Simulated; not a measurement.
# Pb(100) / 2 layers MgS / Pb(100) under bias

Aim: the current through Pb(100) / 2 layers MgS / Pb(100) against voltage, with the density solved under bias.

Calculated with an electronic-structure code; plane-wave DFT, PBE+D3(BJ), PAW files; relaxation of a short slab with its lowest layers held; PAW set soft_1, in the first sound run; inputs show where later runs differ.

### 1. Starting point

The cell holds 12 atoms: 8 Pb, 2 S and 2 Mg. Cell: a = 3.501 Å, b = 3.501 Å, c = 38.444 Å, α = 90.0°, β = 90.0°, γ = 90.0°. It derives from MgS and Pb. Vacuum lies along c.

### 2. Relaxing the junction's middle

The distances at the junction aren't known in advance. A short slab of four layers a side finds them cheaply; its lowest layers are held. D3(BJ) dispersion is added in case the barrier binds weakly; it also acts between the metal's atoms, where it tends to overbind.

input.yaml reads:

```yaml
crystal:
  lattice:
    - [3.5007442523, 0.0, 0.0]
    - [0.0, 3.5007442523, 0.0]
    - [0.0, 0.0, 38.4440160306]
  atoms:
    - { symbol: Pb, position: [0.5, 0.5, 0.1560711034] }
    - { symbol: Pb, position: [0.0, 0.0, 0.2204608383] }
    - { symbol: Pb, position: [0.5, 0.5, 0.2848505731] }
    - { symbol: Pb, position: [0.0, 0.0, 0.349240308] }
    - { symbol: S, position: [0.0, 0.0, 0.4254647099] }
    - { symbol: Mg, position: [0.5, 0.5, 0.4254647099] }
    - { symbol: S, position: [0.5, 0.5, 0.4964997385] }
    - { symbol: Mg, position: [0.0, 0.0, 0.4964997385] }
    - { symbol: Pb, position: [0.5, 0.5, 0.5727241403] }
    - { symbol: Pb, position: [0.0, 0.0, 0.6371138752] }
    - { symbol: Pb, position: [0.5, 0.5, 0.7015036101] }
    - { symbol: Pb, position: [0.0, 0.0, 0.7658933449] }
kpoints:
  mp_grid: { grid: [7, 7, 1] }
hamiltonian:
  xc: pbe
  dispersion: d3bj
  pseudopotentials: { kind: paw, paw: { folder: soft_1 } }
scf:
  occupations: { method: fermi_dirac, width: 0.1 }
relax:
  f_tol: 0.03
  max_steps: 80
  constraints: [{ sites: [0, 1] }]
output:
  write_potential: true
  write_density: true
  volumetric_format: npy
```

Command:

```console
$ dft run input.yaml --threads 4 --pin off --max-ram 15360MiB --backend cpu --events-out ev --progress --plain --runs-dir out
```

Numbers of over 12 decimals in the logs are rounded to 6 here.

Output:

```text
Warning: crystal.symmetry: narrowed to the stabiliser of the relax constraints — unitary ops 16 → 8; lowered at sites 0, 1, 10, 11 (the operations that carried what is held of a site onto what its image site leaves free; the constrained walk keeps no symmetry that its constraints do not admit)
Engine: dft, aarch64-unknown-linux-gnu
Pseudopotentials: kind: paw
Pseudopotential: Pb, paw, valence charge 14, recommended cutoff 420 eV (normal), soft_1/Pb.paw
Pseudopotential: S, paw, valence charge 6, recommended cutoff 420 eV (normal), soft_1/S.paw
Pseudopotential: Mg, paw, valence charge 10, recommended cutoff 420 eV (normal), soft_1/Mg.paw
Functional definition: PBE
  parameter kappa = 0.804
  parameter beta = 0.066725
  exchange = pbe_x(kappa = kappa, mu = beta*pi^2/3)
  correlation = pbe_c(beta = beta)
Crystal: 12 atoms, lattice volume = 471.140 Å³
Basis set: ecut = 420 eV, 9205 PW (Γ), exchange–correlation on 48×48×540 points (8 copies of the dense FFT grid, shifted against one another)
Bands: 87, of which v1, the nominal top of the filled ones, is band 72 counted from 1 (71 counted from 0)
Symmetry: 8 space group operations
k-points: 10 of 49
Non-local potential: Pb, projectors of the file, l = 0: 2, l = 1: 2, l = 2: 2, l = 3: 1
Non-local potential: S, projectors of the file, l = 0: 2, l = 1: 2, l = 2: 1
Non-local potential: Mg, projectors of the file, l = 0: 3, l = 1: 2, l = 2: 1
PAW form: soft (Blöchl's): semilocal exchange-correlation on the pseudo side does not see the compensation charge
PAW one-centre angular grid: Pb, 590 points (default); XC on 64 Gauss nodes
PAW one-centre angular grid: S, 110 points (default); XC on 64 Gauss nodes
PAW one-centre angular grid: Mg, 110 points (default); XC on 64 Gauss nodes
Initial density: superposition of atomic densities (neutral atoms: chi_scale 0, normalization atom)
Initial wavefunctions: pseudopotential atomic-orbital guess
Functional: x = pbe(κ = 0.804, μ = 0.219515), c = pbe(β = 0.066725)
iter 1 solved again at ethr=2.85e-3 eV; its pass at ethr=3.10e-3 eV (dr2=4.10e0 eV) is discarded
SCF iter   1: F=—  HF=-100931.537961 eV  |F-HF|=—  |Δ(HF+E_count)|=         —  Δρ=1.88e-2  dr2=4.17e0  ethr=2.85e-3  ⟨swp⟩=1.4  Hψ=5741  notcnv=0  defer=1
preconditioner: auto → LDOS  [metal: Δε(μ)=0.020 eV  Ē_g=15.115 eV  σ=0.100 eV  W_gap=0.05  n_scr=94 (ndim 8)  ℏωp=19.4 eV  f_vac=0.295  D(μ)=4.54/eV (n_scr^D=16)  β→1.0]
SCF iter   2: F=—  HF=-100930.825296 eV  |F-HF|=—  |Δ(HF+E_count)|=   7.13e-1  Δρ=1.31e-2  dr2=1.69e0  ethr=2.85e-3  ⟨swp⟩=4.3  Hψ=1956  notcnv=0  defer=15
SCF iter   3: F=—  HF=-100930.431744 eV  |F-HF|=—  |Δ(HF+E_count)|=   3.94e-1  Δρ=1.82e-3  dr2=3.50e-2  ethr=1.17e-3  ⟨swp⟩=2.9  Hψ=1471  notcnv=0  defer=13
SCF iter   4: F=—  HF=-100930.433714 eV  |F-HF|=—  |Δ(HF+E_count)|=   1.97e-3  Δρ=8.94e-4  dr2=1.38e-2  ethr=2.43e-5  ⟨swp⟩=3.0  Hψ=1225  notcnv=0  defer=13
SCF iter   5: F=—  HF=-100930.431036 eV  |F-HF|=—  |Δ(HF+E_count)|=   2.68e-3  Δρ=1.96e-4  dr2=7.87e-4  ethr=9.59e-6  ⟨swp⟩=2.1  Hψ=1167  notcnv=0  defer=13
SCF iter   6: F=—  HF=-100930.431119 eV  |F-HF|=—  |Δ(HF+E_count)|=   8.28e-5  Δρ=8.85e-5  dr2=4.90e-5  ethr=5.46e-7  ⟨swp⟩=2.6  Hψ=1534  notcnv=0  defer=13
SCF iter   7: F=-100930.431103 eV  HF=-100930.431104 eV  |F-HF|=9.99e-7  |Δ(HF+E_count)|=   1.47e-5  Δρ=1.87e-5  dr2=3.22e-6  ethr=1.56e-8  ⟨swp⟩=12.5  Hψ=9107  notcnv=0
SCF 1 converged in 7 iterations: F = -100930.431103 eV  dr2 = 3.22e-6
  greatest PAW one-centre occupation: 1.000 electrons in one spin orbital (limit 2), on the Mg atom at site 7 (counted from 0), in its partial waves of l = 0
relax step   1: F+E_penalty+E_count = -100930.43110323 eV  Δ(F+E_penalty+E_count) = +0.000e0 eV  max|allowed force component| = 6.435e-1 eV/Å  Δτ_max = 0.0000 Å  (7 SCF iters, dr2 threshold 2.25e-5 eV, accepted)
Initial density: handed on by an earlier stage of this run
Initial wavefunctions: those handed on with the density
iter 1 solved again at ethr=9.87e-5 eV; its pass at ethr=3.10e-3 eV (dr2=1.42e-1 eV) is discarded
SCF iter   1: F=—  HF=-100930.609753 eV  |F-HF|=—  |Δ(HF+E_count)|=         —  Δρ=2.69e-3  dr2=1.41e-1  ethr=9.87e-5  ⟨swp⟩=1.4  Hψ=3523  notcnv=0  defer=6
preconditioner: auto → LDOS  [metal: Δε(μ)=0.070 eV  Ē_g=15.154 eV  σ=0.100 eV  W_gap=0.17  n_scr=94 (ndim 8)  ℏωp=19.4 eV  f_vac=0.295  D(μ)=4.32/eV (n_scr^D=14)  β→1.0]
SCF iter   2: F=—  HF=-100930.616852 eV  |F-HF|=—  |Δ(HF+E_count)|=   7.10e-3  Δρ=2.75e-3  dr2=1.25e-1  ethr=9.82e-5  ⟨swp⟩=3.0  Hψ=1676  notcnv=0  defer=6
SCF iter   3: F=—  HF=-100930.585411 eV  |F-HF|=—  |Δ(HF+E_count)|=   3.14e-2  Δρ=3.96e-4  dr2=2.25e-3  ethr=8.69e-5  ⟨swp⟩=2.2  Hψ=1207  notcnv=0  defer=15
SCF iter   4: F=—  HF=-100930.585792 eV  |F-HF|=—  |Δ(HF+E_count)|=   3.82e-4  Δρ=1.59e-4  dr2=2.15e-4  ethr=1.56e-6  ⟨swp⟩=2.5  Hψ=1577  notcnv=0  defer=15
SCF iter   5: F=—  HF=-100930.585769 eV  |F-HF|=—  |Δ(HF+E_count)|=   2.33e-5  Δρ=5.08e-5  dr2=5.59e-5  ethr=1.50e-7  ⟨swp⟩=2.0  Hψ=1482  notcnv=0  defer=15
SCF iter   6: F=-100930.585767 eV  HF=-100930.585770 eV  |F-HF|=3.67e-6  |Δ(HF+E_count)|=   1.46e-6  Δρ=1.83e-5  dr2=5.47e-6  ethr=1.80e-8  ⟨swp⟩=12.1  Hψ=8917  notcnv=0
SCF 2 converged in 6 iterations: F = -100930.585767 eV  dr2 = 5.47e-6
relax step   2: F+E_penalty+E_count = -100930.58576677 eV  Δ(F+E_penalty+E_count) = -1.547e-1 eV  max|allowed force component| = 1.874e-1 eV/Å  Δτ_max = 0.1942 Å  (6 SCF iters, dr2 threshold 2.59e-5 eV, accepted)
SCF iter   1: F=—  HF=-100930.646355 eV  |F-HF|=—  |Δ(HF+E_count)|=         —  Δρ=2.40e-3  dr2=8.63e-2  ethr=1.03e-3  ⟨swp⟩=6.4  Hψ=2728  notcnv=0  defer=10
preconditioner: auto → LDOS  [metal: Δε(μ)=0.096 eV  Ē_g=15.164 eV  σ=0.100 eV  W_gap=0.23  n_scr=94 (ndim 8)  ℏωp=19.4 eV  f_vac=0.291  D(μ)=4.32/eV (n_scr^D=14)  β→1.0]
SCF iter   2: F=—  HF=-100930.648183 eV  |F-HF|=—  |Δ(HF+E_count)|=   1.83e-3  Δρ=1.34e-3  dr2=3.61e-2  ethr=6.00e-5  ⟨swp⟩=2.2  Hψ=1686  notcnv=0  defer=15
SCF iter   3: F=—  HF=-100930.643153 eV  |F-HF|=—  |Δ(HF+E_count)|=   5.03e-3  Δρ=4.18e-4  dr2=2.28e-3  ethr=2.51e-5  ⟨swp⟩=2.0  Hψ=1399  notcnv=0  defer=15
SCF iter   4: F=—  HF=-100930.642827 eV  |F-HF|=—  |Δ(HF+E_count)|=   3.25e-4  Δρ=9.73e-5  dr2=8.61e-5  ethr=1.58e-6  ⟨swp⟩=2.2  Hψ=1296  notcnv=0  defer=15
SCF iter   5: F=—  HF=-100930.643121 eV  |F-HF|=—  |Δ(HF+E_count)|=   2.94e-4  Δρ=3.32e-5  dr2=1.13e-5  ethr=5.98e-8  ⟨swp⟩=2.5  Hψ=1507  notcnv=0  defer=13
SCF iter   6: F=-100930.643123 eV  HF=-100930.643123 eV  |F-HF|=3.17e-8  |Δ(HF+E_count)|=   1.63e-6  Δρ=7.11e-6  dr2=4.60e-7  ethr=1.52e-9  ⟨swp⟩=12.0  Hψ=8557  notcnv=0
SCF 3 converged in 6 iterations: F = -100930.643123 eV  dr2 = 4.60e-7
relax step   3: F+E_penalty+E_count = -100930.64312265 eV  Δ(F+E_penalty+E_count) = -5.736e-2 eV  max|allowed force component| = 1.163e-1 eV/Å  Δτ_max = 0.1942 Å  (6 SCF iters, dr2 threshold 2.20e-6 eV, accepted)
[...]
relax step   4: F+E_penalty+E_count = -100930.68040989 eV  Δ(F+E_penalty+E_count) = -3.729e-2 eV  max|allowed force component| = 6.997e-2 eV/Å  Δτ_max = 0.1936 Å  (7 SCF iters, dr2 threshold 1.15e-6 eV, accepted)
[...]
relax step   5: F+E_penalty+E_count = -100930.70616896 eV  Δ(F+E_penalty+E_count) = -2.576e-2 eV  max|allowed force component| = 5.054e-2 eV/Å  Δτ_max = 0.1938 Å  (6 SCF iters, dr2 threshold 1.77e-6 eV, accepted)
[...]
relax step   6: F+E_penalty+E_count = -100930.72393412 eV  Δ(F+E_penalty+E_count) = -1.777e-2 eV  max|allowed force component| = 2.845e-2 eV/Å  Δτ_max = 0.1909 Å  (7 SCF iters, dr2 threshold 9.24e-7 eV, accepted)
[...]
relax step   7: F+E_penalty+E_count = -100930.72393421 eV  Δ(F+E_penalty+E_count) = -8.711e-8 eV  max|allowed force component| = 2.845e-2 eV/Å  Δτ_max = 0.0000 Å  (3 SCF iters, accepted)
[...]
relax step   8: F+E_penalty+E_count = -100930.73502205 eV  Δ(F+E_penalty+E_count) = -1.109e-2 eV  max|allowed force component| = 1.717e-2 eV/Å  Δτ_max = 0.1912 Å  (8 SCF iters, accepted)
[...]
relax step   9: F+E_penalty+E_count = -100930.73915738 eV  Δ(F+E_penalty+E_count) = -4.135e-3 eV  max|allowed force component| = 9.843e-3 eV/Å  Δτ_max = 0.1949 Å  (8 SCF iters, accepted)
SCF iter   1: F=—  HF=-100930.738966 eV  |F-HF|=—  |Δ(HF+E_count)|=         —  Δρ=5.95e-4  dr2=2.86e-3  ethr=2.20e-5  ⟨swp⟩=4.2  Hψ=2249  notcnv=0  defer=22
preconditioner: auto → LDOS  [insulator: Δε(μ)=0.240 eV  Ē_g=15.118 eV  σ=0.100 eV  W_gap=0.54  n_scr=94 (ndim 8)  ℏωp=19.4 eV  f_vac=0.266  D(μ)=3.89/eV (n_scr^D=14)  ε∞_Penn≈2.6  β→1.0]
SCF iter   2: F=—  HF=-100930.739276 eV  |F-HF|=—  |Δ(HF+E_count)|=   3.10e-4  Δρ=3.48e-4  dr2=2.91e-3  ethr=1.98e-6  ⟨swp⟩=2.9  Hψ=1585  notcnv=0  defer=22
SCF iter   3: F=—  HF=-100930.738861 eV  |F-HF|=—  |Δ(HF+E_count)|=   4.14e-4  Δρ=9.64e-5  dr2=2.64e-4  ethr=1.98e-6  ⟨swp⟩=2.3  Hψ=1088  notcnv=0  defer=22
SCF iter   4: F=—  HF=-100930.738844 eV  |F-HF|=—  |Δ(HF+E_count)|=   1.79e-5  Δρ=3.82e-5  dr2=1.47e-5  ethr=1.83e-7  ⟨swp⟩=2.0  Hψ=1022  notcnv=0  defer=22
SCF iter   5: F=—  HF=-100930.739110 eV  |F-HF|=—  |Δ(HF+E_count)|=   2.66e-4  Δρ=6.98e-6  dr2=5.48e-7  ethr=1.02e-8  ⟨swp⟩=2.4  Hψ=1429  notcnv=0  defer=22
SCF iter   6: F=-100930.739110 eV  HF=-100930.739110 eV  |F-HF|=2.06e-8  |Δ(HF+E_count)|=   7.06e-8  Δρ=2.38e-6  dr2=6.65e-8  ethr=6.94e-11  ⟨swp⟩=10.9  Hψ=6985  notcnv=0
SCF 10 converged in 6 iterations: F = -100930.739110 eV  dr2 = 6.65e-8
relax step  10: F+E_penalty+E_count = -100930.73911006 eV  Δ(F+E_penalty+E_count) = +4.731e-5 eV  max|allowed force component| = 2.745e-2 eV/Å  Δτ_max = 0.0378 Å  (6 SCF iters, accepted)
NSCF: frozen V_eff on 10 k-points
the band table was solved once a step of the walk had ended and its energy, with any forces and stress, was formed, with the checks that follow a solve (4486 applications of the Hamiltonian). They found nothing against the state; the energy, forces and stress were not computed again (output.eigenvalues in the input reference)
WARN: The output density's exchange-correlation potential varies sharply where the density is thin. Do not read a vacuum level from v_tot or v_xc, or from such a field of the output density. On a cell that repeats whose density bears no net charge and no dipole along the vacuum's axis use v_es (v_loc + v_h of the components); under efield.dipole_correction with no amplitude use v_es + v_field, which holds any externa [...]
SCF converged after 6 iterations
Free energy (F): -100930.739110 eV
Harris-Foulkes:  -100930.739110 eV  (|F-HF|=2.06e-8)
Internal energy: -100930.605844 eV  (E = F + TS)
E sigma→0 (E₀):  -100930.672477 eV
Entropy (-TS):   -0.133266 eV (-11.106 meV/atom)
Fermi energy:    5.888192 eV
--- Per-component energies (eV) ---
  E_band       = -1621.446218
  E_kinetic    = 2699.447461
  E_local      = -88031.766504  (includes V_loc(G=0)·N_el)
  E_nonlocal   = 2899.442870
  E_hartree    = 42206.662484
  E_xc         = -1878.551423
  E_vxc        = -1339.123499  (∫ρ·V_xc dr)
  E_paw        = -84963.845895  (= ΣΔE_a)
  E_vpaw       = -2262.800289  (= ΣTr[D̂ρ^β])
  E_aug_tail   = -0.000336  (compensation charges beyond the density's cutoff)
  E_ewald      = 26141.989490
  E_disp       = -3.983990  (pairwise vdW)
  E_smearing   = -0.133266  (= −TS)
  E_closure    = -0.000000  (closes the sum)
  Σ components = -100930.739110   (vs F -100930.739110, Δ=0.00e0)
--- Forces (eV/Å), atoms counted from 1 ---
  atom   1  Pb     0.00000000     0.00000000     0.08557270
  atom   2  Pb    -0.00000000     0.00000000    -0.08029919
  atom   3  Pb    -0.00000000     0.00000000    -0.00529896
  atom   4  Pb    -0.00000000     0.00000000    -0.00207637
  atom   5  S      0.00000000    -0.00000000     0.00217426
  atom   6  Mg    -0.00000000    -0.00000000    -0.00147587
  atom   7  S      0.00000000    -0.00000000     0.00251217
  atom   8  Mg     0.00000000     0.00000000     0.00210341
  atom   9  Pb     0.00000000     0.00000000     0.00047172
  atom  10  Pb    -0.00000000     0.00000000    -0.01551609
  atom  11  Pb     0.00000000     0.00000000     0.02745039
  atom  12  Pb    -0.00000000    -0.00000000    -0.01574657
  max |Σ_I F_I| component: 1.28e-4 eV/Å
--- Band table (eV; the first three rows and the last of 10) ---
  k-point 0: bands = [... 68 lower, 7.2295, 7.7902, 7.9022, 8.2838, 8.2838, 8.3187, 8.3187, 8.3732, ... 11 higher]
  k-point 1: bands = [... 68 lower, 6.3498, 6.3955, 6.8084, 6.8729, 7.9918, 8.0042, 8.3403, 8.3948, ... 11 higher]
  k-point 2: bands = [... 68 lower, 4.7831, 4.8177, 5.1472, 5.1761, 6.8491, 6.9461, 7.0940, 7.1612, ... 11 higher]
  k-point 9: bands = [... 68 lower, 4.0045, 4.0370, 4.0790, 4.1039, 4.9314, 4.9453, 5.6574, 5.6868, ... 11 higher]
--- Relaxed structure (10 steps of the walk, 10 accepted, 0 SCFs on fresh bases) ---
  F+E_penalty+E_count = -100930.73911006 eV   max|allowed force component| = 2.745e-2 eV/Å
  atoms:
    - { symbol: Pb, position: [0.5, 0.5, 0.156071] }
    - { symbol: Pb, position: [0.0, 0.0, 0.220461] }
    - { symbol: Pb, position: [0.5, 0.5, 0.288525] }
    - { symbol: Pb, position: [6.495183362453853e-18, 0.0, 0.352285] }
    - { symbol: S, position: [3.439972590697034e-17, 0, 0.441587] }
    - { symbol: Mg, position: [0.5, 0.5, 0.448074] }
    - { symbol: S, position: [0.5, 0.5, 0.515150] }
    - { symbol: Mg, position: [2.6003587270564978e-17, 0.0, 0.508687] }
    - { symbol: Pb, position: [0.5, 0.5, 0.604694] }
    - { symbol: Pb, position: [6.695573221443936e-17, 0.0, 0.668495] }
    - { symbol: Pb, position: [0.5, 0.5, 0.736348] }
    - { symbol: Pb, position: [7.149151695891212e-17, 0.0, 0.799401] }
```

Wall time 1.9 min (4 threads of Arm Neoverse V1, shared host); peak memory 1.2 GiB.

The steps of the relaxation:

```tsv
step	energy less that of the first step (eV)	largest force component (eV/Å)
1	0.0000	0.6435
2	-0.1547	0.1874
3	-0.2120	0.1163
4	-0.2493	0.0700
5	-0.2751	0.0505
6	-0.2928	0.0285
7	-0.2928	0.0284
8	-0.3039	0.0172
9	-0.3081	0.0098
10	-0.3080	0.0274
```

The atoms that moved most (Å):

```tsv
atom	dx	dy	dz	length
Pb11	0.000	0.000	1.340	1.340
Pb12	0.000	0.000	1.288	1.288
Pb9	0.000	0.000	1.229	1.229
Pb10	0.000	0.000	1.206	1.206
Mg6	0.000	0.000	0.869	0.869
S7	0.000	0.000	0.717	0.717
S5	0.000	0.000	0.620	0.620
Mg8	0.000	0.000	0.469	0.469
```

This step gave:

```yaml
free_energy: -100930.7391 eV
energy_at_zero_smearing: -100930.6725 eV
fermi_energy: 5.888 eV
```

The largest force component on a free atom ends at 0.027 eV/Å, under the tolerance of 0.03, after 10 steps.

(Part 1 of 2 ends here.)

[Logs are printed without paths, hosts, clocks, repeated set-up lines and the standing remarks that a program may print on its own settings, such as how far it seeks lower states.]

[Hosts, paths, dates, database ids (printed as entryN), source tags and the programs' standing remarks are cut or masked in the printed files.]
